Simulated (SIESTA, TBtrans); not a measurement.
# Transport through 3 layers of LiF(001) between ordered CoFe, Fe at both faces (100) leads (relaxed at zero bias, lead layers held)

Aim: how much does the transmission of 3 layers of LiF(001) between ordered CoFe, Fe at both faces (100) leads (relaxed at zero bias, lead layers held) hang on the level of theory, and what does each level cost? The current runs along the third cell vector; the first and last atoms are layers of the leads.

Main program and level: SIESTA 5.4.2 and TBtrans 5.4.2; PBE, numerical atomic orbitals (DZP), PseudoDojo norm-conserving files converted to PSML; other levels are named step by step, in the first sound run; inputs show where later runs differ.

## (1) The starting structure

The cell holds 23 atoms: 8 Co, 9 Fe, 3 F and 3 Li. Cell: a = 2.857 Å, b = 2.857 Å, c = 31.456 Å, α = 90.0°, β = 90.0°, γ = 90.0°. Regions: left electrode layer, 6 atoms (3 Co and 3 Fe); scattering region, 11 atoms (2 Co, 3 Fe, 3 F and 3 Li); right electrode layer, 6 atoms (3 Co and 3 Fe). The structure's axis is c.

## (2) Relaxation with the leads held

Contact distances set the coupling to the leads, so they are relaxed before any transport step; the lead layers are held so that they stay copies of the electrode cell.

Input file RELAX.fdf:

```
SystemLabel RELAX
NumberOfAtoms 23
NumberOfSpecies 4
%block ChemicalSpeciesLabel
  1 27 Co
  2 26 Fe
  3 9 F
  4 3 Li
%endblock ChemicalSpeciesLabel
LatticeConstant 1.0 Ang
%block LatticeVectors
  2.857000 0.000000 0.000000
  0.000000 2.857000 0.000000
  0.000000 0.000000 31.456000
%endblock LatticeVectors
AtomicCoordinatesFormat Ang
%block AtomicCoordinatesAndAtomicSpecies
  0.000000 0.000000 0.714250 1
  1.428500 1.428500 2.142750 2
  0.000000 0.000000 3.571250 1
  1.428500 1.428500 4.999750 2
  0.000000 0.000000 6.428250 1
  1.428500 1.428500 7.856750 2
  0.000000 0.000000 9.285250 1
  1.428500 1.428500 10.713750 2
  1.428500 1.428500 12.963750 3
  0.000000 0.000000 12.963750 4
  0.000000 0.000000 15.013750 3
  1.428500 1.428500 15.013750 4
  1.428500 1.428500 17.063750 3
  0.000000 0.000000 17.063750 4
  1.428500 1.428500 19.313750 2
  0.000000 0.000000 20.742250 1
  1.428500 1.428500 22.170750 2
  0.000000 0.000000 23.599250 1
  1.428500 1.428500 25.027750 2
  0.000000 0.000000 26.456250 1
  1.428500 1.428500 27.884750 2
  0.000000 0.000000 29.313250 1
  1.428500 1.428500 30.741750 2
%endblock AtomicCoordinatesAndAtomicSpecies
%block DM.InitSpin
  1 1.80
  2 2.60
  3 1.80
  4 2.60
  5 1.80
  6 2.60
  7 1.80
  8 2.60
  15 2.60
  16 1.80
  17 2.60
  18 1.80
  19 2.60
  20 1.80
  21 2.60
  22 1.80
  23 2.60
%endblock DM.InitSpin
XC.Functional GGA
XC.Authors PBE
PAO.BasisSize DZP
PAO.EnergyShift 0.01 Ry
PAO.SplitNorm 0.15
Mesh.Cutoff 200 Ry
ElectronicTemperature 1200 K
Spin polarized
MaxSCFIterations 100
SCF.MustConverge false
SCF.DM.Tolerance 0.001
SCF.H.Tolerance 0.01 eV
SCF.Mixer.Method Pulay
SCF.Mixer.Weight 0.1
SCF.Mixer.History 8
WriteMullikenPop 1
PAO.Polarization.NonPerturbative true
%block kgrid.MonkhorstPack
  4 0 0 0.0
  0 4 0 0.0
  0 0 1 0.0
%endblock kgrid.MonkhorstPack
Diag.ParallelOverK true
MD.TypeOfRun Broyden
MD.Steps 14
MD.MaxForceTol 0.1 eV/Ang
MD.MaxDispl 0.15 Ang
Geometry.Must.Converge false
WriteForces true
WriteMDXmol true
%block Geometry.Constraints
  atom [1 -- 6]
  atom [18 -- 23]
%endblock Geometry.Constraints
```

On the command line:

```console
$ OMP_NUM_THREADS=1 mpirun -n 4 siesta RELAX.fdf > relax.out
```

The log of the run:

```text
[set-up: chosen lines alone; mixer, timer, moment and ruler lines and repeats of a warning are left out throughout]
                           *  WELCOME TO SIESTA  *
reinit: Reading from file RELAX.fdf
reinit: System Label: RELAX
Semicore shell(s) with  8 electrons included in the valence for Co
Semicore shell(s) with  8 electrons included in the valence for Fe
Semicore shell(s) with  2 electrons included in the valence for Li
%block PAO.Basis                 # Define Basis set
# WARNING: This information might be incomplete!
Co                    5                    # Species label, number of l-shells
 n=3   0   1                         # n, l, Nzeta
   2.290
   1.000
 n=4   0   2                         # n, l, Nzeta
   6.393      4.640
   1.000      1.000
 n=3   1   1                         # n, l, Nzeta
   2.537
   1.000
 n=4   1   1                         # n, l, Nzeta
   6.393
   1.000
 n=3   2   2                         # n, l, Nzeta
   3.921      2.439
   1.000      1.000
Fe                    5                    # Species label, number of l-shells
 n=3   0   1                         # n, l, Nzeta
   2.379
   1.000
 n=4   0   2                         # n, l, Nzeta
   6.575      4.796
   1.000      1.000
 n=3   1   1                         # n, l, Nzeta
   2.635
   1.000
 n=4   1   1                         # n, l, Nzeta
   6.575
   1.000
 n=3   2   2                         # n, l, Nzeta
   4.098      2.575
   1.000      1.000
F                     3                    # Species label, number of l-shells
 n=2   0   2                         # n, l, Nzeta
   3.215      2.050
   1.000      1.000
 n=2   1   2                         # n, l, Nzeta
   3.929      2.489
   1.000      1.000
 n=3   2   1                         # n, l, Nzeta
   3.929
   1.000
Li                    3                    # Species label, number of l-shells
 n=1   0   1                         # n, l, Nzeta
   2.447
   1.000
 n=2   0   2                         # n, l, Nzeta
   8.986      6.783
   1.000      1.000
 n=2   1   1                         # n, l, Nzeta
   8.986
   1.000
%endblock PAO.Basis
siesta: System type = bulk
initatomlists: Number of atoms, orbitals, and projectors:     23   380   369
redata: Spin configuration                          = collinear
redata: Mesh Cutoff                                 =   200.0000 Ry
redata: Max. number of SCF Iter                     =      100
Total number of electrons:   310.000000
siesta: k-grid: Number of k-points = 11
  [ 1 -- 6 ]
  [ 18 -- 23 ]
                        Begin Broyden opt. move =      0
Attempting to read DM from file... Failed...
InitMesh: MESH = 30 x 30 x 270 = 243000
InitMesh: Mesh cutoff (required, used) =   200.000   203.621 Ry
[...]
iscf     Eharris(eV)        E_KS(eV)     FreeEng(eV)     dDmax    Ef(eV) dHmax(eV)
   scf:    1   -65692.907259   -66309.290693   -66309.887969  0.666651 -1.899804133.067585
   scf:    2   147640.028089     2471.467591     2470.944003  2.488554 -2.343811**********
   scf:    3   -45024.733809   -64841.653832   -64842.628007  2.622302 -3.099406393.958757
   scf:    4   -66050.823810   -66448.398600   -66449.177172  0.555948 -2.946252 68.066269
   scf:    5   -66534.341910   -66560.097415   -66560.706648  0.231415 -3.099710 37.122914
   scf:    6   -66322.835783   -66494.709765   -66495.263877  0.189036 -3.403610 98.468536
   scf:    7   -66569.915735   -66584.219998   -66584.700913  0.173718 -3.711165 19.423982
   scf:    8   -66596.666801   -66597.297338   -66597.813429  0.165255 -4.213558 13.046679
   scf:    9   -66593.739145   -66598.628919   -66599.154107  0.083948 -4.271761  8.645718
   scf:   10   -66596.854591   -66599.077008   -66599.612745  0.059972 -4.386491  8.708978
   scf:   11   -66600.605889   -66600.143363   -66600.692444  0.022522 -4.428367  3.668826
   scf:   12   -66599.658126   -66599.997360   -66600.519064  0.015452 -4.394554  5.579148
[... 87 or more further cycles, with the geometry moves between them ...]
   scf:    3   -66879.400438   -66593.002174   -66593.409657  0.804845 -4.495273 28.907475
   scf:    4   -66599.869922   -66600.120769   -66600.533408  0.081330 -4.483184  5.294773
   scf:    5   -66599.945656   -66600.646098   -66601.059202  0.036920 -4.484261  4.373627
   scf:    6   -66600.837757   -66600.839149   -66601.253267  0.018153 -4.484024  1.024157
   scf:    7   -66600.842718   -66600.841838   -66601.256114  0.001779 -4.483900  0.913659
   scf:    8   -66600.851217   -66600.847243   -66601.261559  0.000434 -4.483674  0.568514
   scf:    9   -66600.851847   -66600.850405   -66601.264728  0.000789 -4.483411  0.163387
   scf:   10   -66600.850729   -66600.850593   -66601.264936  0.000170 -4.483518  0.111354
   scf:   11   -66600.850684   -66600.850706   -66601.265077  0.000182 -4.483612  0.052443
   scf:   12   -66600.850619   -66600.850674   -66601.265111  0.000335 -4.484252  0.022070
   scf:   13   -66600.850649   -66600.850664   -66601.265114  0.000163 -4.484344  0.011099
   scf:   14   -66600.850658   -66600.850663   -66601.265116  0.000045 -4.484417  0.005640
SCF Convergence by DM+H criterion
max |DM_out - DM_in|         :     0.0000448306
max |H_out - H_in|      (eV) :     0.0056403569
SCF cycle converged after 14 iterations
[...]
siesta: E_KS(eV) =           -66600.8507
[...]
Max    0.090735    constrained
[...]
outcoor: Relaxed atomic coordinates (Ang):
[...]
siesta: Final energy (eV):
siesta:  Band Struct. =  -11137.753744
siesta:       Kinetic =   30657.222170
siesta:       Hartree =   64620.282041
siesta:         Edftu =       0.000000
siesta:       Eso     =       0.000000
siesta:    Ext. field =       0.000000
siesta:         Exch. =  -10508.693503
siesta:         Corr. =    -547.303135
siesta:     Bulk bias =       0.000000
siesta:   Exch.-corr. =  -11055.996638
siesta:  Ion-electron = -161393.337033
siesta:       Ion-ion =   10570.978798
siesta:       Ekinion =       0.000000
siesta: D3 dispersion =       0.000000
siesta:         Total =  -66600.850663
siesta:         Fermi =      -4.484417
siesta: Atomic forces (eV/Ang):
siesta:      1   -0.000000    0.000000    0.012265
siesta:      2    0.000000    0.000000    0.003939
siesta:      3   -0.000000   -0.000000    0.027819
siesta:      4   -0.000000    0.000000   -0.026752
siesta:      5   -0.000000    0.000000    0.070949
siesta:      6   -0.000000    0.000000   -0.240383
siesta:      7    0.000000   -0.000000   -0.046916
siesta:      8   -0.000000    0.000000    0.006184
siesta:      9   -0.000000    0.000000   -0.020929
siesta:     10   -0.000000   -0.000000   -0.043461
siesta:     11    0.000000   -0.000000   -0.003342
siesta:     12    0.000000    0.000000   -0.001828
siesta:     13   -0.000000    0.000000    0.014887
siesta:     14   -0.000000    0.000000    0.039982
siesta:     15   -0.000000    0.000000    0.090735
siesta:     16    0.000000    0.000000    0.069838
siesta:     17   -0.000000    0.000000   -0.001169
siesta:     18    0.000000   -0.000000    0.040860
siesta:     19   -0.000000   -0.000000    0.021361
siesta:     20   -0.000000    0.000000   -0.012217
siesta:     21   -0.000000    0.000000    0.022322
siesta:     22    0.000000   -0.000000    0.004861
siesta:     23   -0.000000    0.000000   -0.021030
siesta: ----------------------------------------
siesta:    Tot   -0.000001    0.000001    0.007975
[...]
WARNING: BASIS_ENTHALPY and BASIS_HARRIS_ENTHALPY files are deprecated. They will be removed in future releases.
[...]
Mulliken Atomic Populations:
Atom #   charge [q] valence [e]      Sz [e]  Species
     1    -0.009891   17.009891    1.775163  Co
     2     0.009774   15.990226    2.979424  Fe
     3    -0.011082   17.011082    1.779575  Co
     4     0.012394   15.987606    2.990716  Fe
     5    -0.010510   17.010510    1.779665  Co
     6     0.024073   15.975927    2.983614  Fe
     7    -0.179203   17.179203    1.766694  Co
     8     0.315147   15.684853    3.146075  Fe
     9    -0.337858    7.337858    0.020578  F
    10     0.154862    2.845138   -0.026441  Li
    11    -0.391685    7.391685    0.000859  F
    12     0.446828    2.553172    0.008953  Li
    13    -0.338046    7.338046    0.020638  F
    14     0.153101    2.846899   -0.026505  Li
    15     0.316263   15.683737    3.149503  Fe
    16    -0.177360   17.177360    1.765273  Co
    17     0.023379   15.976621    2.983741  Fe
    18    -0.012846   17.012846    1.781094  Co
    19     0.013566   15.986434    2.990744  Fe
    20    -0.010939   17.010939    1.780584  Co
    21     0.009927   15.990073    2.979823  Fe
    22    -0.010103   17.010103    1.775245  Co
    23     0.010207   15.989793    2.974617  Fe
-------------------------------------------
 Total    -0.000000               41.379631
[...]
Job completed
Job completed
```

The job ended after 4 min (4 MPI ranks of Arm Neoverse V2, shared host; peak memory 1.1 GiB).

The steps of the relaxation:

| step | energy less that of the first step (eV) |
| --- | --- |
| 1 | 0.0000 |
| 2 | -0.0273 |
| 3 | -0.0630 |
| 4 | -0.0642 |

The atoms that moved most (Å):

| atom | dx | dy | dz | length |
| --- | --- | --- | --- | --- |
| Fe8 | 0.000 | 0.000 | -0.076 | 0.076 |
| Fe15 | 0.000 | 0.000 | 0.072 | 0.072 |
| F13 | 0.000 | 0.000 | -0.019 | 0.019 |
| Fe17 | 0.000 | 0.000 | 0.018 | 0.018 |
| Li14 | 0.000 | 0.000 | 0.018 | 0.018 |
| Li10 | 0.000 | 0.000 | -0.017 | 0.017 |
| F9 | 0.000 | 0.000 | 0.015 | 0.015 |
| Co7 | 0.000 | 0.000 | 0.011 | 0.011 |

Final coordinates:

```xyz
23
Lattice="2.8570 0.0000 0.0000 0.0000 2.8570 0.0000 0.0000 0.0000 31.4560" Properties=species:S:1:pos:R:3 pbc="T T T"
Co    0.0000    0.0000    0.7143
Fe    1.4285    1.4285    2.1428
Co    0.0000    0.0000    3.5713
Fe    1.4285    1.4285    4.9998
Co    0.0000    0.0000    6.4283
Fe    1.4285    1.4285    7.8568
Co    0.0000    0.0000    9.2958
Fe    1.4285    1.4285   10.6381
F     1.4285    1.4285   12.9792
Li    0.0000    0.0000   12.9467
F     0.0000    0.0000   15.0139
Li    1.4285    1.4285   15.0134
F     1.4285    1.4285   17.0450
Li    0.0000    0.0000   17.0813
Fe    1.4285    1.4285   19.3860
Co    0.0000    0.0000   20.7351
Fe    1.4285    1.4285   22.1890
Co    0.0000    0.0000   23.5993
Fe    1.4285    1.4285   25.0278
Co    0.0000    0.0000   26.4563
Fe    1.4285    1.4285   27.8848
Co    0.0000    0.0000   29.3133
Fe    1.4285    1.4285   30.7418
```

This step gave:

- free energy: -66601.2651 eV
- Fermi energy: -4.484 eV
- orbitals: 380
- largest force component on a free atom: 0.09073 eV/Å
- geometry steps: 5

Mulliken moment by atom:

| atom | Mulliken moment (μB) |
| --- | --- |
| Co1 | 1.78 |
| Fe2 | 2.98 |
| Co3 | 1.78 |
| Fe4 | 2.99 |
| Co5 | 1.78 |
| Fe6 | 2.98 |
| Co7 | 1.77 |
| Fe8 | 3.15 |
| F9 | 0.02 |
| Li10 | -0.03 |
| F11 | 0.00 |
| Li12 | 0.01 |
| F13 | 0.02 |
| Li14 | -0.03 |
| Fe15 | 3.15 |
| Co16 | 1.76 |
| Fe17 | 2.98 |
| Co18 | 1.78 |
| Fe19 | 2.99 |
| Co20 | 1.78 |
| Fe21 | 2.98 |
| Co22 | 1.78 |
| Fe23 | 2.97 |

The path lists 4 of the run's 5 geometries; the energy of the last one is missing from the table. From the first geometry to the last the energy changes by -0.0704 eV.

[end of part 1 of 4]

[Logs are printed without paths, hosts, clocks, repeated set-up lines and the standing remarks that a program may print on its own settings, such as how far it seeks lower states.]

[Hosts, paths, dates, database ids (printed as entryN), source tags and the programs' standing remarks are cut or masked in the printed files.]

[The hand estimate by Mott's formula is printed only where it lies within 25 % of the full integral.]
